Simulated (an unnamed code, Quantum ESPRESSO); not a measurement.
# AlPd in the L11 ordering: electron–phonon coupling with Quantum ESPRESSO, part 5 of 6

Each step names its level of theory.

So far, highest frequency, solved or plainly interpolated (cm⁻¹): step 4 (second program, linear response: Methfessel–Paxton smearing …) 340; step 6 (cutoff 340.142 eV) 339. The relaxed cell has a = 2.920, c = 12.199 Å (conventional setting).

The structure was built from a prototype and need not be the compound's stable phase.

### 7. Coupling and resistivity: Methfessel–Paxton smearing of 0.2 eV

The cheapest meshes give a first estimate and the cost of a run.

This step: DFT PBE, scalar-relativistic, plane waves, PAW (unnamed code).

Contents of input.yaml:

```yaml
crystal:
  lattice:
    - [3.7240807943, 1.6595264135, 1.6595264135]
    - [1.6595264135, 3.7240807943, 1.6595264135]
    - [1.6595264135, 1.6595264135, 3.7240807943]
  atoms:
    - { symbol: Al, position: [0.0, 0.0, 0.0] }
    - { symbol: Pd, position: [0.5, 0.5, 0.5] }
kpoints:
  mp_grid: { grid: [6, 6, 6] }
hamiltonian:
  xc: pbe
scf:
  occupations: { method: methfessel_paxton, width: 0.2 }
output:
  eigenvalues: true
phonons:
  method: dfpt
  qmesh: [2, 2, 2]
  temperatures: { t_max: 1000, t_step: 50 }
  qpath:
    path:
      - [[0.0, 0.0, 0.0], [0.5, 0.5, 0.5], [0.80469158, 0.19530842, 0.5]]
      - [[0.5, -0.19530842, 0.19530842], [0.5, 0.0, 0.0], [0.0, 0.0, 0.0], [0.34765421, -0.34765421, 0.0]]
      - [[0.65234579, 0.0, 0.34765421], [0.5, 0.0, 0.5], [0.0, 0.0, 0.0]]
    npoints: 10
  electrical_resistivity:
    mesh: [12, 12, 12]
    temperatures: [20.0, 50.0, 77.0, 100.0, 150.0, 200.0, 300.0, 400.0, 600.0, 800.0]
  electron_occupations: "off"
```

Started as:

```sh
$ dft run input.yaml --threads 4 --pin off --max-ram 8192MiB --backend cpu --events-out ev --progress --plain --runs-dir out
```

Numbers of over 12 decimals in the logs are rounded to 6 here.

The program printed:

```text
[...]
Crystal: 2 atoms, lattice volume = 30.021 Å³
Basis set: ecut = 420 eV, 565 PW (Γ), exchange–correlation on 60×60×60 points (8 copies of the dense FFT grid, shifted against one another)
Bands: 15, of which v1, the nominal top of the filled ones, is band 11 counted from 1 (10 counted from 0)
Symmetry: 12 space group operations
k-points: 32 of 216
[...]
SCF iter   1: F=—  HF=-7511.747613 eV  |F-HF|=—  |Δ(HF+E_count)|=         —  Δρ=2.44e-3  dr2=3.55e-3  ethr=1.77e-3  ⟨swp⟩=5.0  Hψ=2458  notcnv=0
[...]
SCF iter   8: F=-7511.747213 eV  HF=-7511.747213 eV  |F-HF|=0.00e0  |Δ(HF+E_count)|=  5.46e-12  S|Δr|=    0.00e0  Δρ=3.89e-8  dr2=2.32e-13  ethr=1.00e-12  ⟨swp⟩=5.2  Hψ=1811  notcnv=0
SCF 1 converged in 8 iterations: F = -7511.747213 eV  dr2 = 2.32e-13
[...]
phonons: the bands overlap, so this run is a metal and interpolates without the dipole-dipole term. If the crystal is really an insulator or semiconductor, its LO-TO splitting is missing
NSCF: frozen V_eff on 32 k-points
[...]
DFPT response loops at q = (0, 0, 0) (fractional): preconditioner auto → Kerker (q_TF=auto, 2.571 Å⁻¹) (partly filled bands, converged f_vac=0.000); β = 1.00, the filter's whole step (`scf.mixing.beta` (0.50) is not read by the response loops under this deck's `scf.mixing.preconditioner`; to damp them name `kerker` or `kerker_dos`, under which they read `scf.mixing.beta`, and type it under 1.00, their step now; both keys bind the ground state too); Broyden in place of MSR1
[...]
SCF iter   1: F=—  HF=-7511.747613 eV  |F-HF|=—  |Δ(HF+E_count)|=         —  Δρ=2.44e-3  dr2=3.55e-3  ethr=1.77e-3  ⟨swp⟩=5.0  Hψ=2458  notcnv=0
[...]
SCF iter   8: F=-7511.747213 eV  HF=-7511.747213 eV  |F-HF|=9.09e-13  |Δ(HF+E_count)|=  5.46e-12  S|Δr|=    0.00e0  Δρ=3.94e-8  dr2=2.56e-13  ethr=1.00e-12  ⟨swp⟩=2.2  Hψ=963  notcnv=0
SCF 2 converged in 8 iterations: F = -7511.747213 eV  dr2 = 2.56e-13
[...]
SCF converged after 8 iterations
Stability not checked: this state was not tested for a lower state beside it, because cold or Methfessel-Paxton smearing, or corrected tetrahedra, fill the levels in a way that the test cannot read (fill_not_monotonic; see scf.lower_state_search)
Free energy (F): -7511.747213 eV
[...]
Internal energy: -7511.744362 eV  (E = F + TS)
E sigma→0 (E₀):  -7511.746500 eV
Entropy (-TS):   -0.002851 eV (-1.426 meV/atom)
Fermi energy:    14.634823 eV
[...]
--- Band table (eV; the first three rows and the last of 32) ---
  k-point 0: bands = [... 7 lower, 11.1698, 11.9658, 11.9658, 13.2782, 18.0911, 25.8967, 25.8967, 27.6513]
  k-point 1: bands = [... 7 lower, 11.0250, 11.5884, 11.8442, 14.6614, 18.5555, 21.7566, 24.5027, 25.6144]
  k-point 2: bands = [... 7 lower, 11.2226, 11.5318, 12.6414, 15.8967, 17.2575, 20.5257, 23.1855, 23.5402]
  k-point 31: bands = [... 7 lower, 11.1558, 11.1558, 12.0558, 12.0558, 23.2583, 25.9933, 25.9933, 27.1924]
--- Phonons (Γ-DFPT): 2 representative perturbations + reference (Σ response iterations 9) ---
  ASR residual: 1.760e-5 → 0.000e0 eV/Å²; symmetrization residual: 1.608e-7 eV/Å²
  ASR residual per site (eV/Å²): 1.71e-5 1.76e-5
  Γ frequencies (cm⁻¹): 0.00 0.00 0.00 158.15 158.15 291.69
--- Phonons (arbitrary-q DFPT): 4 irreducible q on the 2×2×2 mesh ---
  q = [0.0000, 0.0000, 0.0000] (star 1, of the zone-centre solve; hermiticity 9.02e-8, symmetrization 8.48e-13): -0.00 -0.00 -0.00 158.15 158.15 291.69
  q = [0.0000, 0.0000, -0.5000] (star 3, 4 solved perturbations in 360 linear systems a pass and spin channel, the states on 112 of 216 k-point pairs; hermiticity 1.13e-9, symmetrization 4.99e-13): 114.37 114.66 191.32 201.53 279.51 304.46
[...]
q = [-0.5000, -0.5000, -0.5000] (star 1, 2 solved perturbations on 68 of 216 k-point pairs; hermiticity 1.20e-12, symmetrization 2.36e-12): 71.00 71.00 144.13 159.34 159.34 342.82
  sum rule: each row above includes the acoustic sum rule's correction from the zone centre's row sums; it moved no ω² by more than (0.71 cm⁻¹)²
  mesh force constants: q→R imaginary residual 1.64e-17; ASR residual 1.760e-5 → 0.000e0 eV/Å²; symmetrization residual 4.441e-15 eV/Å²
  interpolated dispersion: 73 rows × 6 modes
  density of states and harmonic sums: on the 26×26×26 q-mesh, interpolated from the force constants of a 2×2×2 supercell (no non-analytic term)
  largest difference from the sums on the solved wave vectors: F 6.48e-2 eV, S 9.71e-5 and C_V 3.23e-5 eV/K
  zero-point energy: 0.068650 eV/cell   skipped modes (ω ≤ 0): 3   left out of the sums: 2.84e-5 of the cell's modes: C_V's classical limit lies that fraction below 3 k_B per atom; for a crystal, a wire or a layer, F and S can be off by more, and a phonons.interpolated_qmesh denser along its periods is the remedy for the sampling
--- Electrical resistivity: potentials and phonons of a 2×2×2 supercell ---
  scattering by harmonic phonons alone, with no dipole-dipole term; scattering by other electrons, impurities, surfaces and spin disorder is left out, and so is spin–orbit coupling
  the resistivity is that of a variational response, whose dependence on the energy is improved iteratively
  at the Fermi level of each mesh (of a tensor a third of its trace):
           mesh   spin    states/(eV spin)  plasma energy (eV)         λ      λ_tr    ħω_log (meV)
       12×12×12                     0.2814              7.0316    0.2536    0.2555          17.645
          6×6×6                     0.2935              7.0237    0.2668    0.2737          18.566
          3×3×3                     0.3072              6.2965    0.3161    0.3573          19.010
  resistivity on the deck's mesh, µΩ·cm:
     T (K)       trace/3  mesh converged            xx            yy            zz    lowest order   relaxation time
     20.00     8.7342e-3              no     8.7342e-3     8.7342e-3     8.7342e-3       2.0871e-2         1.0646e-2
     50.00     3.0680e-1              no     3.0680e-1     3.0680e-1     3.0680e-1       4.0415e-1         2.9398e-1
     77.00     8.5877e-1              no     8.5877e-1     8.5877e-1     8.5877e-1       9.8783e-1         7.9751e-1
    100.00      1.4176e0              no      1.4176e0      1.4176e0      1.4176e0        1.5637e0          1.3233e0
    150.00      2.7201e0              no      2.7201e0      2.7201e0      2.7201e0        2.8932e0          2.5778e0
    200.00      4.0248e0              no      4.0248e0      4.0248e0      4.0248e0        4.2317e0          3.8449e0
    300.00      6.5700e0              no      6.5700e0      6.5700e0      6.5700e0        6.8602e0          6.3170e0
    400.00      9.0519e0              no      9.0519e0      9.0519e0      9.0519e0        9.4308e0          8.7235e0
    600.00      1.3917e1              no      1.3917e1      1.3917e1      1.3917e1        1.4490e1          1.3436e1
    800.00      1.8746e1              no      1.8746e1      1.8746e1      1.8746e1        1.9552e1          1.8110e1
  mean free path at 20 K (of a tensor a third of its trace): 23115 nm by what each carries, 13757 by the Fermi surface alone
  Hall coefficient in a weak field at 20 K (a third of the trace): -9.342e-11 m³/C (as a tensor it moves by 37.5 % between the two finest meshes); by each state's relaxation time: -1.211e-10 m³/C; by a constant relaxation time: -5.817e-11 m³/C
[...]
the resistivity times a path that all electrons share, by the Fermi surface of the deck's mesh alone (a third of the trace): 1.127e-15 Ω·m²
  not converged in the mesh (λ; λ_tr; the resistivity at 20 K by 12.67 %; the resistivity at 50 K by 13.90 %; the resistivity at 77 K by 16.08 %; the resistivity at 100 K by 17.27 %; the resistivity at 150 K by 19.75 %; the resistivity at 200 K by 21.93 %; the resistivity at 300 K by 25.39 %; the resistivity at 400 K by 27.25 %; the resistivity at 600 K by 27.72 %; the resistivity at 800 K by 26.50 %): between neighb [...]
  vibrations of 8 cells: unjudged by the run; compare a larger repeat
  the changes of the potential over all sites missed a rigid shift's by 0.00 % (the site terms' by 0.01 %)
  between the force constants' wavevectors the phonons are obtained by Fourier interpolation alone: phonons.electron_occupations is off
```

Run time: 81 s. Hardware: 4 threads of Arm Neoverse N1, shared host; peak memory 0.59 GiB.

This step gave:

```
zero point energy                                                              : 0.06865 eV/cell
share of imaginary modes in the plain interpolation between solved wavevectors : 0
highest frequency, solved or plainly interpolated                              : 342.8 cm⁻¹
Debye temperature (second moment)                                              : 370 K
resistivity at 300 K                                                           : 6.57 μΩ cm, mean of the axes
coupling constant λ                                                            : 0.2536
density of states at the Fermi level                                           : 0.2814 states/eV a spin and cell
log mean phonon energy ħω_log                                                  : 17.64 meV
transport coupling constant λ_tr                                               : 0.2555, 0.2555, 0.2555 (xx, yy, zz)
Drude plasma energy                                                            : 7.032, 7.032, 7.032 eV (xx, yy, zz)
resistivity times mean free path                                               : 11.27, 11.27, 11.27 × 10⁻¹⁶ Ω m² (xx, yy, zz)
second-moment phonon energy ħω₂                                                : 22.84 meV, from the broadened α²F curve
coupling λ by branch                                                           : 0.0757, 0.0519, 0.0227, 0.0223, 0.0432, 0.0379 (branches by rank of frequency)
```

Solved on the 2×2×2 mesh alone; all other wavevectors are interpolated. Phonon branches along the path, in cm⁻¹:

```
     point  branch 1  branch 2  branch 3  branch 4  branch 5  branch 6
         Γ         0         0         0       158       158       292
   halfway        50        50       108       159       159       316
         T        71        71       144       159       159       343
   halfway       102       126       132       186       245       306
        H2       109       153       158       249       272       276
jump to H0       109       153       158       249       272       276
   halfway       110       133       181       235       273       289
         L       114       115       191       202       280       304
   halfway        80        83       139       180       240       286
         Γ         0         0         0       158       158       292
   halfway        74       102       153       199       253       280
        S0       108       152       161       258       265       276
jump to S2       108       152       161       258       265       276
   halfway       102       127       161       219       269       294
         F        97       105       164       200       270       301
   halfway        76        78       140       184       238       287
         Γ         0         0         0       158       158       292
```

The phonon branches as a text plot (rows in cm⁻¹; labels by their first letter):

```
    336 |    ****
    321 |   *    **
    307 | **       *         ***                      **
    293 |*          **     **   * *********         **  **  *****
    279 |            *** *********         ****** **     ***
    264 |           *   ***                   * *********  *
    250 |          *    * *                 **  *
    236 |              *   *      *        *   *   *        *
    221 |         *   *     *      *                *        *
    207 |        *   *       ***          *   *      **
    193 |          **       ******  *       **         *****  *
    179 |       * *       **    **** *   ***   **           ** *
    164 |*********      **          ******    *  ** *******   ***
    150 |     *     ******                  **   ***       *
    136 |    * ***** **   **      *        *    *   *       *
    121 |   *     ***       ***    *          **     *       *
    107 |        * **********  ***        * **  **********
     93 |  *    * *                 *      *  **      ******  *
     79 | *    ***                *      *  **             **
     64 |   ***                    * *    **                 * *
     50 |                           *    **                   *
     36 | **                         ** **                     **
     21 |*                            * *                       *
      7 |*                             *
         Γ    T        H|H    L        Γ         S|S   F        Γ
```

The Eliashberg function α²F has structure finer than the step of the table below, so its rows give means over 2 meV, whole bins alone (the curve runs from 0.166 to 42.3 meV). Peaks (meV: height): α²F 13.4: 0.206, 33.7: 0.276, 34.7: 0.268; α²F tr 13.4: 0.251, 20.1: 0.0646, 33.7: 0.281, 34.7: 0.263.

Table of Eliashberg function α²F by phonon energy; means over each step:

```csv
phonon energy (meV),α²F,α²F tr
2,2.7e-4,7.2e-5
4,0.00336,0.00138
6,0.00949,0.00675
8,0.0269,0.0251
10,0.0611,0.0630
12,0.108,0.130
14,0.124,0.142
16,0.0522,0.0557
18,0.0288,0.0318
20,0.0449,0.0499
22,0.0432,0.0373
24,0.0432,0.0361
26,0.0610,0.0516
28,0.0642,0.0551
30,0.0657,0.0583
32,0.0703,0.0621
34,0.204,0.206
36,0.203,0.198
38,0.0615,0.0529
40,0.0148,0.0111
```

The crystal's axes do not lie along x, y and z, so these columns mix them; the principal values at 300 K are 3.47, 8.12 and 8.12 μΩ cm. Resistivity, by row:

```
T (K)  ρ_xx (μΩ cm)      ρ_yy      ρ_zz  ρ by Ziman's lowest order, mean  ρ by relaxation times, mean  within 2 % of the coarser mesh
   20      0.008734  0.008734  0.008734                          0.02087                      0.01065                              no
   50        0.3068    0.3068    0.3068                           0.4041                        0.294                              no
   77        0.8588    0.8588    0.8588                           0.9878                       0.7975                              no
  100         1.418     1.418     1.418                            1.564                        1.323                              no
  150          2.72      2.72      2.72                            2.893                        2.578                              no
  200         4.025     4.025     4.025                            4.232                        3.845                              no
  300          6.57      6.57      6.57                             6.86                        6.317                              no
  400         9.052     9.052     9.052                            9.431                        8.724                              no
  600         13.92     13.92     13.92                            14.49                        13.44                              no
  800         18.75     18.75     18.75                            19.55                        18.11                              no
```

(Part 5 of 6 ends here.)

[Logs are printed without paths, hosts, clocks, repeated set-up lines and the standing remarks that a program may print on its own settings, such as how far it seeks lower states.]

[Hosts, paths, dates, database ids (printed as entryN), source tags and the programs' standing remarks are cut or masked in the printed files.]

[This study's Quantum ESPRESSO runs used version 7.5.]
